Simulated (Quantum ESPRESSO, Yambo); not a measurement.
An input for Quantum ESPRESSO 7.5 (SnS2 (1T monolayer)):

```
&control
  calculation = 'scf'
  prefix = 'x'
  outdir = 'o'
  pseudo_dir = 'pseudo'
/
&system
  ibrav = 0
  nat = 3
  ntyp = 2
  ecutwfc = 84.0
  nbnd = 44
  force_symmorphic = .true.
  noncolin = .true.
  lspinorb = .true.
/
&electrons
  conv_thr = 1e-10
  electron_maxstep = 80
  mixing_beta = 0.5
/
ATOMIC_SPECIES
  Sn 118.71 Sn.upf
  S 32.06 S.upf
CELL_PARAMETERS angstrom
  3.7049653027 -0.0000000002 0.0000000000
  -1.8524826512 3.2085940724 0.0000000000
  0.0000000000 0.0000000000 15.0000000000
ATOMIC_POSITIONS crystal
  Sn 0.0000000000 0.0000000000 0.5000000000
  S 0.3333333333 0.6666666667 0.5986856542
  S 0.6666666667 0.3333333333 0.4013143458
K_POINTS automatic
  9 9 1 0 0 0
```

```sh
OMP_NUM_THREADS=1 mpirun -n 8 pw.x -nk 8 -in pw.in > pw.out
```

How long will it take on 8 MPI ranks of Arm Neoverse V2, shared host, and how much memory?

It took 91 s; on shared hardware allow 46 s to 3 min. Peak host memory was 2.6 GiB.

[Paths, hosts, dates, memory and timing lines, banners, echoed tables and standing remarks are left out of the program output.]

[Logs are printed without paths, hosts, clocks, repeated set-up lines and the standing remarks that a program may print on its own settings, such as how far it seeks lower states.]

[Runs of the session that timed out or met a known fault of the program may be left out.]

[Hosts, paths, dates, database ids (printed as entryN), source tags and the programs' standing remarks are cut or masked in the printed files.]
